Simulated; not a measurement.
# A YN/CaO heterostructure: alignment and tunnelling, part 4 of 6

Aim: the band alignment of YN/CaO and what a thin layer of the second crystal passes. The lead is YN rock salt(001) and the layer set into it CaO rock salt(001), on a common net of side 3.415 Å (-1.6 % and +0.0 % against typed lattice constants near PBE's). Layer spacings come from each crystal relaxed along the normal on that net, and the joins take the mean spacing. The first steps treat the bulk crystals alone. r2SCAN has lattice constants of its own, so the true strain differs.

r2SCAN DFT, plane waves, PAW files (the session's first sound run).

So far, slowest decay in the lead, at its filling level (Å⁻¹): step 6 (transmission through the layer, stack YN 8 / CaO 1, barrier …) 0.0773.

## (7) T(E) of the stack, stack YN 8 / CaO 2, barrier thickness 4.82 Å

Level of this step: r2SCAN DFT, plane waves, PAW files; ballistic transmission by layer matching, the first crystal as both leads.

System of this step: YN (8) / CaO (2). The cell holds 20 atoms: 8 N, 8 Y, 2 O and 2 Ca. Its edges and angles: a = 3.415 Å, b = 3.415 Å, c = 24.500 Å, α = 90.0°, β = 90.0°, γ = 90.0°. Regions: 0: YN, 16 atoms (8 N and 8 Y); 1: CaO, 4 atoms (2 O and 2 Ca). The structure's axis is c.

A thicker layer on the same net, with the same lead.

Contents of input.yaml:

```yaml
crystal:
  lattice:
    - [3.415, 0.0, 0.0]
    - [0.0, 3.415, 0.0]
    - [0.0, 0.0, 24.4997684265]
  atoms:
    - { symbol: "N", position: [0.0, 0.0, 0.0] }
    - { symbol: "Y", position: [0.5, 0.5, 0.0] }
    - { symbol: "N", position: [0.5, 0.5, 0.1006291395] }
    - { symbol: "Y", position: [0.0, 0.0, 0.1006291395] }
    - { symbol: "N", position: [0.0, 0.0, 0.201258279] }
    - { symbol: "Y", position: [0.5, 0.5, 0.201258279] }
    - { symbol: "N", position: [0.5, 0.5, 0.3018874184] }
    - { symbol: "Y", position: [0.0, 0.0, 0.3018874184] }
    - { symbol: "N", position: [0.0, 0.0, 0.4025165579] }
    - { symbol: "Y", position: [0.5, 0.5, 0.4025165579] }
    - { symbol: "N", position: [0.5, 0.5, 0.5031456974] }
    - { symbol: "Y", position: [0.0, 0.0, 0.5031456974] }
    - { symbol: "N", position: [0.0, 0.0, 0.6037748369] }
    - { symbol: "Y", position: [0.5, 0.5, 0.6037748369] }
    - { symbol: "N", position: [0.5, 0.5, 0.7044039764] }
    - { symbol: "Y", position: [0.0, 0.0, 0.7044039764] }
    - { symbol: O, position: [0.0, 0.0, 0.8034602671] }
    - { symbol: Ca, position: [0.5, 0.5, 0.8034602671] }
    - { symbol: O, position: [0.5, 0.5, 0.9009437092] }
    - { symbol: Ca, position: [0.0, 0.0, 0.9009437092] }
kpoints:
  mp_grid: { grid: [8, 8, 1] }
scf:
  occupations: { method: fermi_dirac, width: 0.02585 }
  max_iter: 120
hamiltonian:
  xc: r2scan
output:
  eigenvalues: true
  transmission:
    leads: [[6, 8]]
    kpoints: [[0.0, 0.0], [0.5, 0.5]]
    e_range: [-1.75, 2.25]
    de: 0.05
  write_potential: true
  write_density: true
  volumetric_format: npy
  elf: true
```

The run is started by

```console
$ dft run input.yaml --threads 4 --pin off --max-ram 10240MiB --backend cpu --events-out ev --progress --plain --runs-dir out
```

Numbers of over 12 decimals in the logs are rounded to 6 here.

Log:

```text
[...]
Crystal: 20 atoms, lattice volume = 285.722 Å³
Basis set: ecut = 500 eV, 7249 PW (Γ), exchange–correlation on 100×100×720 points (64 copies of the dense FFT grid, shifted against one another)
Bands: 100, of which v1, the nominal top of the filled ones, is band 80 counted from 1 (79 counted from 0)
Symmetry: 16 space group operations
[...]
k-points: 15 of 64
[...]
SCF iter   1: F=—  HF=-38775.132092 eV  |F-HF|=—  |Δ(HF+E_count)|=         —  Δρ=1.12e-2  dr2=5.57e-1  dr2_τ=8.71e-1  ethr=1.77e-3  ⟨swp⟩=9.7  Hψ=6770  notcnv=0  defer=42
[...]
SCF iter   9: F=-38775.721257 eV  HF=-38775.721257 eV  |F-HF|=7.86e-9  |Δ(HF+E_count)|=   5.29e-8  Δρ=2.81e-6  dr2=2.37e-8  dr2_τ=3.71e-9  ethr=6.25e-11  ⟨swp⟩=14.3  Hψ=5743  notcnv=0
SCF 1 converged in 9 iterations: F = -38775.721257 eV  dr2 = 2.37e-8
[...]
transmission: 8 of 76 steps passed
transmission: 16 of 76 steps passed
[...]
transmission: 76 of 76 steps passed
SCF converged after 9 iterations
Free energy (F): -38775.721257 eV
[...]
Internal energy: -38775.721257 eV  (E = F + TS)
E sigma→0 (E₀):  -38775.721257 eV
Entropy (-TS):   -0.000000 eV (-0.000 meV/atom)
Fermi energy:    11.854940 eV
[...]
--- Band table (eV; the first three rows and the last of 15) ---
  k-point 0: bands = [... 76 lower, 11.4276, 11.4276, 11.5274, 11.5274, 12.1655, 12.3282, 12.5725, 12.9534, ... 16 higher]
  k-point 1: bands = [... 76 lower, 10.9224, 11.0030, 11.0792, 11.1189, 13.0043, 13.1304, 13.3194, 13.6436, ... 16 higher]
  k-point 2: bands = [... 76 lower, 10.2075, 10.2499, 10.2830, 10.6986, 14.5067, 14.6112, 14.7558, 15.0323, ... 16 higher]
  k-point 14: bands = [... 76 lower, 10.9507, 10.9507, 11.0618, 11.0618, 12.2574, 12.2574, 13.0233, 13.0233, ... 16 higher]
--- Transmission ---
  basis      : 121 plane waves across, 38 finite elements along
  points     : 2, as listed
[...]
channels       : 0.000000e0 a spin
[...]
slowest decay  : 0.0783 /Å at (0.5000, 0.5000)
  junction   : crystal 0 to crystal 0, 8.82 to 30.85 Å
    transmission   : 0.000000e0 a spin
[...]
```

Run time: 28 s. Hardware: 4 threads of Arm Neoverse V2, shared host; peak memory 1.7 GiB; 1.8 min of CPU time.

Numbers from this step:

| Quantity | Value |
| --- | --- |
| free energy | -38775.7213 eV |
| Fermi energy | 11.85 eV |
| potential step in the lower lead | 2.2 meV |

One spin. Table of transmission, mean over the listed wavevectors by energy, zero at the Fermi level:

```
energy (eV)  transmission, mean over the listed wavevectors
     -1.600                                           0.271
     -1.400                                           0.292
     -1.250                                           0.298
     -1.200                                           0.298
     -1.000                                           0.277
     -0.800                                           0.180
     -0.600                                          0.0691
     -0.400                                          0.0371
     -0.200                                               0
      0.000                                               0
      0.200                                          5.3e-4
      0.400                                          0.0845
      0.600                                           0.137
      0.800                                           0.179
      1.000                                           0.216
      1.200                                           0.253
      1.400                                           0.292
      1.600                                           0.334
      1.800                                           0.383
      2.000                                           0.441
      2.200                                           0.514
```

Valence density in the ca plane at fractional y = 0.000, with atoms of N and Y and O and Ca within 0.2 Å of it. It is the smooth field of the valence electrons, not physical close to the nuclei.

Values in e/Å³, 5 rows by 16 columns, each cell a mean:
```
0.4 2.0 0.6 1.9 2.0 0.5 2.0 0.5 2.1 1.7 0.8 2.8 0.4 3.3 1.0 1.1
0.1 0.3 0.1 0.3 0.3 0.1 0.3 0.1 0.3 0.2 0.1 0.3 0.1 0.3 0.1 0.2
0.1 0.1 0.1 0.1 0.1 0.1 0.1 0.1 0.1 0.1 0.1 0.1 0.0 0.1 0.1 0.1
0.2 0.6 0.2 0.5 0.6 0.2 0.6 0.2 0.6 0.5 0.2 0.5 0.1 0.7 0.2 0.4
0.5 2.6 0.7 2.2 2.4 0.7 2.6 0.6 2.5 2.1 1.1 4.0 0.5 4.4 1.4 1.5
```
Columns run along c (16.0 Å, from fractional 0.35 to 1.00 of the cell), rows up along a (3.4 Å). Atoms in or near the plane, at fractional coordinates: N at (0.00, 0.00), N at (0.40, 0.00), Y at (0.50, 0.00), N at (0.60, 0.00), Y at (0.70, 0.00), O at (0.80, 0.00), Ca at (0.90, 0.00).

ELF in the ca plane at fractional y = 0.000, with atoms of N and Y and O and Ca within 0.2 Å of it. It is the smooth field of the valence electrons, not physical close to the nuclei.

Ten even steps from '0' (0.02) to '9' (0.85), each cell a mean:
```
24975882598896288569528979924987961699982597
14899982279982279999515999513899950389951599
02677751013310147776300242001466630013200367
01122210000000012221100000000011100000000122
00000000000000000000000000000000000000000001
01345431000000134554200010000233310000000245
03799872047751168998402686202788840157620489
14998982399994279899517999714999961599971599
34951782596696288249538858935964971798982595
```
Columns run along c (16.0 Å, from fractional 0.35 to 1.00 of the cell), rows up along a (3.4 Å). Atoms in or near the plane, at fractional coordinates: N at (0.00, 0.00), N at (0.40, 0.00), Y at (0.50, 0.00), N at (0.60, 0.00), Y at (0.70, 0.00), O at (0.80, 0.00), Ca at (0.90, 0.00).

Electrostatic potential energy in the ca plane at fractional y = 0.000, with atoms of N and Y and O and Ca within 0.2 Å of it. With pseudopotentials it is smooth inside the atoms' cores, unlike the true potential.

Values in eV, 5 rows by 16 columns, each cell a mean:
```
  9 -18   8 -23 -26   9 -18   9 -28 -21   6 -12   8 -30  -4   0
 13  13  13   5   5  13  13  13   4   6  13  14  12   6  10  14
 13  13  13  12  12  13  13  13  12  12  13  13  13  12  13  13
 12  11  13  -1  -2  13  11  13  -4   0  13  12  12  -1   8  13
  7 -31   5 -29 -32   6 -31   6 -34 -27   3 -23   6 -38  -9  -7
```
Columns run along c (16.0 Å, from fractional 0.35 to 1.00 of the cell; values clipped at the 3rd and 97th percentile), rows up along a (3.4 Å). Atoms in or near the plane, at fractional coordinates: N at (0.00, 0.00), N at (0.40, 0.00), Y at (0.50, 0.00), N at (0.60, 0.00), Y at (0.70, 0.00), O at (0.80, 0.00), Ca at (0.90, 0.00).

At the listed wavevectors the lead's channels close after -0.30 eV and open again at +0.20 eV (grid energies). At +0.40 eV, 0.2 eV over the upper of these grid energies, the mean transmission is 0.085, and at -0.50 eV it is 0.059. In the worse lead the potential repeats within 2.2 meV, which the program lets pass.

## (8) Transmission through the layer, stack YN 8 / CaO 4, barrier thickness 9.59 Å

System of this step: YN (8) / CaO (4). The cell holds 24 atoms: 8 N, 8 Y, 4 O and 4 Ca. Its edges and angles: a = 3.415 Å, b = 3.415 Å, c = 29.276 Å, α = 90.0°, β = 90.0°, γ = 90.0°. Regions: 0: YN, 16 atoms (8 N and 8 Y); 1: CaO, 8 atoms (4 O and 4 Ca). The structure's axis is c.

A thicker layer on the same net, with the same lead.

Contents of input.yaml:

```yaml
crystal:
  lattice:
    - [3.415, 0.0, 0.0]
    - [0.0, 3.415, 0.0]
    - [0.0, 0.0, 29.2764119394]
  atoms:
    - { symbol: "N", position: [0.0, 0.0, 0.0] }
    - { symbol: "Y", position: [0.5, 0.5, 0.0] }
    - { symbol: "N", position: [0.5, 0.5, 0.0842108186] }
    - { symbol: "Y", position: [0.0, 0.0, 0.0842108186] }
    - { symbol: "N", position: [0.0, 0.0, 0.1684216371] }
    - { symbol: "Y", position: [0.5, 0.5, 0.1684216371] }
    - { symbol: "N", position: [0.5, 0.5, 0.2526324557] }
    - { symbol: "Y", position: [0.0, 0.0, 0.2526324557] }
    - { symbol: "N", position: [0.0, 0.0, 0.3368432743] }
    - { symbol: "Y", position: [0.5, 0.5, 0.3368432743] }
    - { symbol: "N", position: [0.5, 0.5, 0.4210540928] }
    - { symbol: "Y", position: [0.0, 0.0, 0.4210540928] }
    - { symbol: "N", position: [0.0, 0.0, 0.5052649114] }
    - { symbol: "Y", position: [0.5, 0.5, 0.5052649114] }
    - { symbol: "N", position: [0.5, 0.5, 0.58947573] }
    - { symbol: "Y", position: [0.0, 0.0, 0.58947573] }
    - { symbol: O, position: [0.0, 0.0, 0.6723703207] }
    - { symbol: Ca, position: [0.5, 0.5, 0.6723703207] }
    - { symbol: O, position: [0.5, 0.5, 0.7539486836] }
    - { symbol: Ca, position: [0.0, 0.0, 0.7539486836] }
    - { symbol: O, position: [0.0, 0.0, 0.8355270464] }
    - { symbol: Ca, position: [0.5, 0.5, 0.8355270464] }
    - { symbol: O, position: [0.5, 0.5, 0.9171054093] }
    - { symbol: Ca, position: [0.0, 0.0, 0.9171054093] }
kpoints:
  mp_grid: { grid: [8, 8, 1] }
scf:
  occupations: { method: fermi_dirac, width: 0.02585 }
  max_iter: 120
hamiltonian:
  xc: r2scan
output:
  eigenvalues: true
  transmission:
    leads: [[6, 8]]
    kpoints: [[0.0, 0.0], [0.5, 0.5]]
    e_range: [-1.75, 2.25]
    de: 0.05
  write_potential: true
  write_density: true
  volumetric_format: npy
```

Log:

```text
[...]
Crystal: 24 atoms, lattice volume = 341.428 Å³
Basis set: ecut = 500 eV, 8627 PW (Γ), exchange–correlation on 100×100×864 points (64 copies of the dense FFT grid, shifted against one another)
Bands: 120, of which v1, the nominal top of the filled ones, is band 96 counted from 1 (95 counted from 0)
Symmetry: 16 space group operations
[...]
k-points: 15 of 64
[...]
k-point 14: bands = [... 92 lower, 10.5695, 10.5695, 10.6774, 10.6774, 11.9308, 11.9308, 12.5621, 12.5621, ... 20 higher]
--- Transmission ---
  basis      : 121 plane waves across, 46 finite elements along
  points     : 2, as listed
[...]
channels       : 0.000000e0 a spin
[...]
slowest decay  : 0.0783 /Å at (0.5000, 0.5000)
  junction   : crystal 0 to crystal 0, 8.82 to 35.63 Å
    transmission   : 0.000000e0 a spin
[...]
[key lines of the parts left out:]
SCF converged after 9 iterations
Free energy (F): -43563.904660 eV
Fermi energy:    11.489970 eV
```

The job ended after 38 s (4 threads; peak memory 2.2 GiB).

One spin. The transmission, mean over the listed wavevectors by energy, zero at the Fermi level:

energy (eV), transmission, mean over the listed wavevectors and a bar:
```
    -1.75      0.028 #
    -1.65      0.026 #
    -1.55      0.024 #
    -1.45      0.022 #
    -1.30      0.018 #
    -1.20      0.016 #
    -1.10      0.014 #
    -1.00      0.012 
    -0.90      0.010 
    -0.80      0.008 
    -0.65      0.004 
    -0.55      0.002 
    -0.45      0.001 
    -0.35      0.000 
    -0.25      0.000 
    -0.15      0.000 
     0.00      0.000 
     0.10      0.000 
     0.20      0.000 
     0.30      0.001 
     0.40      0.002 
     0.50      0.004 
     0.65      0.006 
     0.75      0.007 
     0.85      0.009 
     0.95      0.012 
     1.05      0.014 #
     1.15      0.018 #
     1.30      0.025 #
     1.40      0.032 #
     1.50      0.041 ##
     1.60      0.054 ##
     1.70      0.071 ###
     1.80      0.096 ####
     1.95      0.172 #######
     2.05      0.325 #############
     2.15      0.757 ##############################
     2.25      0.641 #########################
```

At the listed wavevectors the lead's channels close after -0.30 eV and open again at +0.20 eV (grid energies). At +0.40 eV, 0.2 eV over the upper of these grid energies, the mean transmission is 0.0025, and at -0.50 eV it is 0.0017. In the worse lead the potential repeats within 2.2 meV, which the program lets pass.

## (9) Transmission through the layer, stack YN 8 / CaO 5, barrier thickness 11.98 Å

System of this step: YN (8) / CaO (5). The cell holds 26 atoms: 8 N, 8 Y, 5 O and 5 Ca. Cell: a = 3.415 Å, b = 3.415 Å, c = 31.757 Å, α = 86.9°, β = 86.9°, γ = 90.0°. Regions: 0: YN, 16 atoms (8 N and 8 Y); 1: CaO, 10 atoms (5 O and 5 Ca). The structure's axis is c.

A thicker layer on the same net, with the same lead.

Contents of input.yaml:

```yaml
crystal:
  lattice:
    - [3.415, 0.0, 0.0]
    - [0.0, 3.415, 0.0]
    - [1.7075, 1.7075, 31.6647336959]
  atoms:
    - { symbol: "N", position: [0.0, 0.0, 0.0] }
    - { symbol: "Y", position: [0.5, 0.5, 0.0] }
    - { symbol: "N", position: [0.4610704035, 0.4610704035, 0.0778591931] }
    - { symbol: "Y", position: [-0.0389295965, -0.0389295965, 0.0778591931] }
    - { symbol: "N", position: [-0.0778591931, -0.0778591931, 0.1557183861] }
    - { symbol: "Y", position: [0.4221408069, 0.4221408069, 0.1557183861] }
    - { symbol: "N", position: [0.3832112104, 0.3832112104, 0.2335775792] }
    - { symbol: "Y", position: [-0.1167887896, -0.1167887896, 0.2335775792] }
    - { symbol: "N", position: [-0.1557183861, -0.1557183861, 0.3114367723] }
    - { symbol: "Y", position: [0.3442816139, 0.3442816139, 0.3114367723] }
    - { symbol: "N", position: [0.3053520173, 0.3053520173, 0.3892959653] }
    - { symbol: "Y", position: [-0.1946479827, -0.1946479827, 0.3892959653] }
    - { symbol: "N", position: [-0.2335775792, -0.2335775792, 0.4671551584] }
    - { symbol: "Y", position: [0.2664224208, 0.2664224208, 0.4671551584] }
    - { symbol: "N", position: [0.2274928243, 0.2274928243, 0.5450143515] }
    - { symbol: "Y", position: [-0.2725071757, -0.2725071757, 0.5450143515] }
    - { symbol: O, position: [-0.3108282968, -0.3108282968, 0.6216565935] }
    - { symbol: Ca, position: [0.1891717032, 0.1891717032, 0.6216565935] }
    - { symbol: O, position: [0.1514590577, 0.1514590577, 0.6970818846] }
    - { symbol: Ca, position: [-0.3485409423, -0.3485409423, 0.6970818846] }
    - { symbol: O, position: [-0.3862535879, -0.3862535879, 0.7725071757] }
    - { symbol: Ca, position: [0.1137464121, 0.1137464121, 0.7725071757] }
    - { symbol: O, position: [0.0760337666, 0.0760337666, 0.8479324668] }
    - { symbol: Ca, position: [-0.4239662334, -0.4239662334, 0.8479324668] }
    - { symbol: O, position: [-0.461678879, -0.461678879, 0.9233577579] }
    - { symbol: Ca, position: [0.038321121, 0.038321121, 0.9233577579] }
kpoints:
  mp_grid: { grid: [8, 8, 1] }
scf:
  occupations: { method: fermi_dirac, width: 0.02585 }
  max_iter: 120
hamiltonian:
  xc: r2scan
output:
  eigenvalues: true
  dos: { projected: true, e_range: [-5, 7], de: 0.05 }
  transmission:
    leads: [[6, 8]]
    kpoints: [[0.0, 0.0], [0.5, 0.5]]
    e_range: [-1.75, 2.25]
    de: 0.05
  write_potential: true
  write_density: true
  volumetric_format: npy
checkpoint:
  write: b5.run
  compress: false
  write_wavefunctions: false
```

Log:

```text
[...]
Crystal: 26 atoms, lattice volume = 369.281 Å³
Basis set: ecut = 500 eV, 9375 PW (Γ), exchange–correlation on 100×100×960 points (64 copies of the dense FFT grid, shifted against one another)
Bands: 130, of which v1, the nominal top of the filled ones, is band 104 counted from 1 (103 counted from 0)
Symmetry: 4 space group operations
k-points: 21 of 64
[...]
k-point 20: bands = [... 100 lower, 10.4238, 10.4273, 10.5321, 10.5343, 11.7944, 11.8012, 12.3807, 12.4067, ... 22 higher]
--- Transmission ---
  basis      : 121 plane waves across, 47 finite elements along
  points     : 2, as listed
[...]
channels       : 0.000000e0 a spin
[...]
slowest decay  : 0.0783 /Å at (0.5000, 0.5000)
  junction   : crystal 0 to crystal 0, 8.82 to 38.01 Å
    transmission   : 0.000000e0 a spin
[...]
[key lines of the parts left out:]
SCF converged after 9 iterations
Free energy (F): -45957.996749 eV
Fermi energy:    11.348770 eV
```

Run time: 60 s. Hardware: 4 threads; peak memory 2.7 GiB.

At the listed wavevectors the lead's channels close after -0.30 eV and open again at +0.20 eV (grid energies). At +0.40 eV, 0.2 eV over the upper of these grid energies, the mean transmission is 4.2e-4, and at -0.50 eV it is 3.6e-4. In the worse lead the potential repeats within 2.2 meV, which the program lets pass.

## (10) The series together

Times are for 4 threads of Arm Neoverse V2, shared host. The runs compared:

```
no.  barrier thickness (Å)  potential step in the lower lead (meV)  time  memory (GiB)
  1                   2.43                                     2.3  30 s           1.7
  2                   4.82                                     2.2  28 s           1.7
  3                   9.59                                     2.2  38 s           2.2
  4                  11.98                                     2.2  60 s           2.7
```

The runs together. The transmission, mean over the listed wavevectors by energy, zero at the Fermi level:

```
energy (eV)   2.43     4.82     9.59    11.98
      -1.75   1.01    0.241   0.0283   0.0107
      -1.60   1.16    0.271   0.0249  0.00844
      -1.45   1.27    0.288   0.0215  0.00668
      -1.25   1.37    0.298   0.0173  0.00495
      -1.10   1.41    0.292   0.0143  0.00395
      -1.05   1.42    0.286   0.0134  0.00366
      -0.95   1.41    0.265   0.0113  0.00306
      -0.80  0.988    0.180  0.00762  0.00178
      -0.65  0.618   0.0729  0.00387   8.9e-4
      -0.50  0.771   0.0591  0.00168   3.6e-4
      -0.45  0.744   0.0508   9.6e-4   2.0e-4
      -0.30      0  0.00229   5.7e-6   2.7e-7
      -0.15      0        0        0        0
       0.00      0        0        0        0
       0.15      0        0        0        0
       0.35  0.413   0.0679  0.00189   3.2e-4
       0.50  0.565    0.113  0.00369   6.6e-4
       0.65  0.651    0.148  0.00571  0.00110
       0.80  0.706    0.179  0.00822  0.00172
       0.95  0.744    0.207   0.0115  0.00264
       1.15  0.780    0.244   0.0180  0.00474
       1.30  0.799    0.272   0.0253  0.00756
       1.45  0.815    0.302   0.0363   0.0125
       1.60  0.827    0.334   0.0535   0.0218
       1.75  0.837    0.370   0.0823   0.0412
       1.95  0.847    0.425    0.172    0.141
       2.10  0.851    0.475    0.526    0.529
       2.25  0.853    0.535    0.641    0.628
```

(Continued in part 5 of 6.)

[Logs are printed without paths, hosts, clocks, repeated set-up lines and the standing remarks that a program may print on its own settings, such as how far it seeks lower states.]

[Hosts, paths, dates, database ids (printed as entryN), source tags and the programs' standing remarks are cut or masked in the printed files.]
